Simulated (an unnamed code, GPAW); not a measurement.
# Si(111) with SiH2F on 25 % of the top atoms and H on the rest: bands and core levels, part 2 of 2

Aim: core-level components, unfolded bands and work function of Si(111) with SiH2F on 25 % of the top atoms and H on the rest.

The unnamed code and GPAW 26.7.0; DFT, PBE, plane-wave PAW, default files, scalar-relativistic (the session's first sound run).

So far, gap on the k-mesh (eV): step 2 (relaxing the atoms) 1.13.

## (3) Bands by layer (continued)

Sums over each group's atoms; left-over states aren't shared out by site. Site centres, by row:

```csv
group,element,shell,occupied states,centre of occupied part (eV),centre up to the window's top (eV)
adsorbate,Si,3s,1.056,-9.432,-6.594
adsorbate,Si,3p,2.054,-5.82,-1.703
adsorbate,F,2s,1.854,-23.7,-22.61
adsorbate,F,2p,5.619,-5.892,-5.693
adsorbate,H,1s,5.275,-4.802,-2.843
layer 1,Si,3s,4.644,-8.015,-5.015
layer 1,Si,3p,10.97,-3.651,-1.162
layer 2,Si,3s,4.715,-7.885,-4.806
layer 2,Si,3p,11.19,-3.618,-1.174
layer 3,Si,3s,4.735,-7.843,-4.847
layer 3,Si,3p,11.12,-3.658,-1.179
middle,Si,3s,4.732,-7.851,-4.82
middle,Si,3p,11.13,-3.66,-1.155
other layers,Si,3s,9.304,-7.986,-4.927
other layers,Si,3p,22.05,-3.625,-1.131
other layers,H,1s,4.167,-5.071,-2.743
```

Shapes are the site's partial DOS without matrix elements, which overweights lines from ligand s bands. Emission peaks, by row:

```csv
line,energy (eV),height (%)
F K,-8.588,15.04
F K,-5.788,100
F K,-3.638,20.9
"F K, E along x",-8.638,26.71
"F K, E along x",-5.838,80.49
"F K, E along y",-5.738,107.8
"F K, E along y",-3.588,33.68
"F K, E along z",-5.738,112.3
Si K-beta,-6.138,30.53
Si K-beta,-2.188,100
"Si K-beta, E along x",-6.138,28.48
"Si K-beta, E along x",-2.138,101
"Si K-beta, E along y",-6.088,28.89
"Si K-beta, E along y",-2.138,101.3
"Si K-beta, E along z",-6.238,34.31
"Si K-beta, E along z",-2.588,99.33
"Si L2,3",-9.238,100
"Si L2,3",-6.488,71.32
"Si L2,3",-3.688,22.22
```

Recipe: projected DOS times atomic cross section and asymmetry factor (linear light, 0° from the polarisation), occupied states only, Fermi edge at 20 K, a Lorentzian width of 0.05 eV growing by 0.08 eV per eV of binding energy, and a resolution of 0.2 eV. Each atom is damped by exp[−depth/(λ cos θ)], θ = 30° from the normal, λ from the universal curve. Curves are cut 10 eV under the photon energy, above any shell that the free atom's threshold puts out of reach, or at the lower edge of the window: 11.2 eV at 21.2 eV, 26.6 eV at 60 eV, 26.6 eV at 1486.7 eV, 26.6 eV at 8047.8 eV and 26.6 eV at 9251.7 eV. Matrix elements of the solid and inelastic losses aren't modelled, nor non-dipole terms, which matter above 3 keV.

Share of each shell in the spectrum's area (%), by photon energy:

```csv
shell,21.2 eV,60 eV,1486.7 eV,8047.8 eV,9251.7 eV
Si 3s,8.7,13.7,66.3,86.5,87.3
Si 3p,14.0,22.0,17.1,3.1,2.7
F 2s,0.0,6.6,14.2,10.2,9.9
F 2p,22.9,52.1,2.2,0.2,0.2
H 1s,54.5,5.6,0.1,0.0,0.0
```

Regions along c: top from 16.3 to 22.5 Å, middle from 10.5 to 15.0 Å, bottom from 3.0 to 9.0 Å. The top region begins above the slab's first layer, so it holds the added atoms alone, and the space between regions isn't listed.

The largest force component on a free atom is 0.018 eV/Å, so the atoms are at rest for these settings too.

## (4) GPAW: core holes

This step: DFT, PBE, PAW datasets of GPAW, plane waves, scalar-relativistic (GPAW 26.7.0).

Core holes in GPAW use datasets generated with one core electron removed, a separate route to the same levels.

run.py

```python
import json
import numpy as np
from ase import Atoms
from ase.parallel import paropen
from gpaw import GPAW, PW, FermiDirac, Mixer, MixerDif, setup_paths

setup_paths.insert(0, '.')
atoms = Atoms(['F', 'H', 'H', 'Si', 'H', 'H', 'H', 'Si', 'Si', 'Si', 'Si', 'Si', 'Si', 'Si', 'Si', 'Si', 'Si', 'Si', 'Si', 'Si', 'Si', 'Si', 'Si', 'Si', 'Si', 'Si', 'Si', 'Si', 'Si', 'Si', 'Si', 'H', 'H', 'H', 'H'],
              cell=[[7.67918, 0.0, 0.0], [3.83959, 6.650365, 0.0], [0.0, 0.0, 25.218177]],
              scaled_positions=[[0.105385, 0.110344, 0.734131], [0.784351, 0.097827, 0.731289], [0.105068, 0.783043, 0.731183], [-0.005211, -0.00633, 0.710505], [0.50033, -0.00102, 0.675809], [-0.001093, 0.50069, 0.675828], [0.500244, 0.500054, 0.675817], [-0.000116, -2.1e-05, 0.617046], [0.499948, -0.000234, 0.616211], [-0.000324, 0.500039, 0.616229], [0.499641, 0.499858, 0.616178], [0.833138, 0.333142, 0.585624], [0.333018, 0.333116, 0.585637], [0.833271, 0.833332, 0.58544], [0.332987, 0.833309, 0.585582], [0.833359, 0.333198, 0.491911], [0.333246, 0.333291, 0.49194], [0.833401, 0.833463, 0.491788], [0.333183, 0.833362, 0.491887], [0.166645, 0.166657, 0.460181], [0.666504, 0.166805, 0.460163], [0.166745, 0.666534, 0.46016], [0.666648, 0.666648, 0.460236], [0.166667, 0.166667, 0.366551], [0.666667, 0.166667, 0.366551], [0.166667, 0.666667, 0.366551], [0.666667, 0.666667, 0.366551], [0.0, 0.0, 0.335472], [0.5, 0.0, 0.335472], [-0.0, 0.5, 0.335472], [0.5, 0.5, 0.335472], [0.0, 0.0, 0.277578], [0.5, 0.0, 0.277578], [-0.0, 0.5, 0.277578], [0.5, 0.5, 0.277578]],
              pbc=(True, True, False))
params = dict(mode=PW(500),
              xc='PBE',
              kpts={'size': (3, 3, 1), 'gamma': True},
              occupations=FermiDirac(0.02),
              nbands=-25,
              maxiter=200,
              txt='gs.txt',
              mixer=Mixer(0.05, 8, 80),
              poissonsolver={'dipolelayer': 'xy'})
atoms.calc = calc = GPAW(**params)
atoms.get_potential_energy()
ef = calc.get_fermi_level()
nk, ns = len(calc.get_ibz_k_points()), calc.get_number_of_spins()
out = dict(free=atoms.get_potential_energy(force_consistent=True), ef=ef, nel=calc.get_number_of_electrons(), cell=atoms.cell[:], frac=atoms.get_scaled_positions(wrap=False),
           eig=[[calc.get_eigenvalues(k, s) for k in range(nk)] for s in range(ns)], forces=atoms.get_forces(apply_constraint=False))
out['v'] = calc.get_electrostatic_potential().mean(axis=(0, 1))
out['site_potential'] = calc.get_atomic_electrostatic_potentials()
e0 = out['free'] + calc.get_reference_energy()
out['levels'] = {}
for i in [3, 7, 19]:
    hole = atoms.copy()
    hole.calc = GPAW(**{**params, 'charge': -1, 'txt': f'hole{i}.txt', 'setups': {**params.get('setups', {}), i: 'hole' + params.get('setups', {}).get(atoms[i].symbol, '')}})
    out['levels'][i] = hole.get_potential_energy(force_consistent=True) + hole.calc.get_reference_energy() - e0
    with paropen('out.json', 'w') as f:
        json.dump(out, f, default=lambda a: a.tolist())
```

On the command line:

```
> gpaw-setup -f PBE F > setup.log
> gpaw-setup -f PBE H > setup.log
> gpaw-setup -f PBE Si > setup.log
> gpaw-setup -f PBE --core-hole=2p,1.0 --name=hole Si > setup.log
> OMP_NUM_THREADS=1 mpirun -n 8 gpaw python run.py > run.log
```

Numbers from this step:

```yaml
free_energy: -169.6173 eV
fermi_energy: -0.2709 eV
gap_on_the_k_mesh: 1.128 eV
ionisation_potential_upper_face: 5.050 eV
upper_vacuum_level_less_the_lowest_empty_level_kohn_sham_affinity: 3.921 eV
ionisation_potential_lower_face: 4.688 eV
```

The planar mean, electrostatic potential oscillates, so the rows of the table below give means over windows of 1 Å about each position, cut where the curve ends. Its maxima inside the range that stand out by 2 % of the span (Å: eV): 10.5: 2.13, 13.5: 2.13, 16.7: 2.53. Its minima: 8.7: -11.6, 12.2: -11.5, 15.3: -11.8, 18.4: 0.583.

From the valence-band maximum. Table of planar mean, electrostatic potential by z; means over each step:

```csv
z (Å),"planar mean, electrostatic potential (eV)"
0,4.76
1,4.69
2,4.69
3,4.69
4,4.69
5,4.68
6,4.49
7,2.78
8,-4.32
9,-11.0
10,-0.933
11,-2.56
12,-11.2
13,-2.67
14,-0.843
15,-11.1
16,-4.41
17,2.25
18,1.15
19,3.54
20,5.01
21,5.05
22,5.05
23,5.05
24,5.05
25,5.02
```

Levels are total-energy differences with one electron taken from the core. The electron stays in the lowest empty state, so these are excitation energies, not binding energies. The hole's nearest image is 7.7 Å away, and the holes carry no spin, so absolute levels are rough.

```csv
atom,region,shell,level (eV),shift (eV),j lines (eV),doubts
Si4,adsorbate,2p,102.69,+1.86,-,-
Si8,layer 1,2p,100.90,+0.07,-,-
Si20,middle,2p,100.83,+0.00,-,-
```

Levels of p, d and f shells are means over their two j lines, weighted by degeneracy; the splitting comes from the atom's own solve. Shifts count from the last listed atom of each element. With the electron kept in the cell, its attraction to the hole differs by site and enters these shifts.

The Si 2p lines of the listed atoms alone (other atoms of the cell aren't counted), as Gaussians 0.8 eV wide, no depth weighting. Table of intensity by Si 2p level; read off at these points:

Si 2p level (eV), intensity (%) and a bar:
```
    99.40          0 
    99.60          0 
    99.80          1 
   100.00          4 #
   100.20         15 ####
   100.40         39 ############
   100.60         74 ######################
   100.80         98 #############################
   100.86        100 ##############################
   101.00         93 ############################
   101.20         62 ###################
   101.40         30 #########
   101.60         10 ###
   101.80          4 #
   102.00          7 ##
   102.20         18 #####
   102.40         35 ##########
   102.60         48 ###############
   102.69         50 ###############
   102.80         48 ##############
   103.00         33 ##########
   103.20         17 #####
   103.40          6 ##
   103.60          1 
   103.80          0 
   104.00          0
```

## (5) One cell, several programs

Same cell, functional and SCF mesh; potentials, basis and cutoffs are each program's own. Levels count from each run's own zero.

```csv
quantity,unnamed code,GPAW
"ionisation potential, upper face (eV)",5.06,5.05
level at K (eV),-2.29,-
level at K (eV),-2.27,-
level at K (eV),2.33,-
level at K (eV),2.43,-
level at Γ (eV),-0.45,-
level at Γ (eV),-0.45,-
level at Γ (eV),0.00,-
level at Γ (eV),0.00,-
level at M (eV),-1.30,-
level at M (eV),1.13,-
level at M (eV),1.65,-
level at M (eV),1.78,-
```

## (6) Outcome

```
ionisation potential                                            : 5.06 eV (upper face; lower face 4.69 eV)
electron affinity (Kohn–Sham)                                   : 3.93 eV (slab's lowest empty level against the upper vacuum)
Si core shifts among the listed atoms, from the last listed one : +0.00 to +1.86 eV
```

The valence top of Si(111) with SiH2F on 25 % of the top atoms and H on the rest lies 5.06 eV (upper face; lower face 4.69 eV) below the vacuum and the lowest empty level 3.93 eV below the vacuum of the upper face. Only the strongest levels a point were stored, too few to count surface states. The upper face's value lies 0.36 eV above that of the hydrogen-covered lower face; the difference is the dipole step of the groups. Core shifts: Si +0.00 to +1.86 eV. Among the sites run, the most bound Si 2p level is that of Si4 (adsorbate), bonded to 2 H, 1 F and 1 Si; the least bound, 1.86 eV shallower, that of Si20 (middle), bonded to 4 Si. That is the order that electronegative neighbours give as a rule, though screening of the hole enters too. These are excitation energies with the electron kept in the cell, so its attraction to the hole, which differs by site, enters the order. At 21.2 eV the valence spectrum has its highest listed peaks within 10.8 eV at 1.1 eV (H 1s), 1.7 eV (H 1s), 3.6 eV (H 1s), 5.8 eV (F 2p) and 8.8 eV (mixed, H 1s leading). At 1486.7 eV the valence spectrum has its highest listed peaks within 13 eV at 3.5 eV (mixed, Si 3s leading), 5.9 eV (Si 3s), 6.5 eV (Si 3s), 7.3 eV (Si 3s) and 9.1 eV (Si 3s). The shell named is the one with most of the intensity, cross sections included, not always the one with most states there. In the main run, from 1486.7 eV towards hard X-rays the Si 3s share grows by 21 points, as its cross section falls more slowly with photon energy than those of the shells it gains on. The plane-wave programs agree on the ionisation potential, upper face to 0.01 eV. The spectra rest on a 3×3×1 mesh, so closely spaced maxima can be ripples of the mesh. The slab's own atoms span 7.1 Å, so bulk bands appear as a few quantum-well levels, and states of the two faces can mix. The affinity uses the Kohn–Sham gap, which is too small, so the true affinity is lower and the true ionisation potential usually higher.

[Logs are printed without paths, hosts, clocks, repeated set-up lines and the standing remarks that a program may print on its own settings, such as how far it seeks lower states.]

[Hosts, paths, dates, database ids (printed as entryN), source tags and the programs' standing remarks are cut or masked in the printed files.]

[Maps of the electrostatic potential energy from the unnamed code leave out the sawtooth potential of an applied field or a dipole correction, so their vacuum need not be flat; work functions include it.]
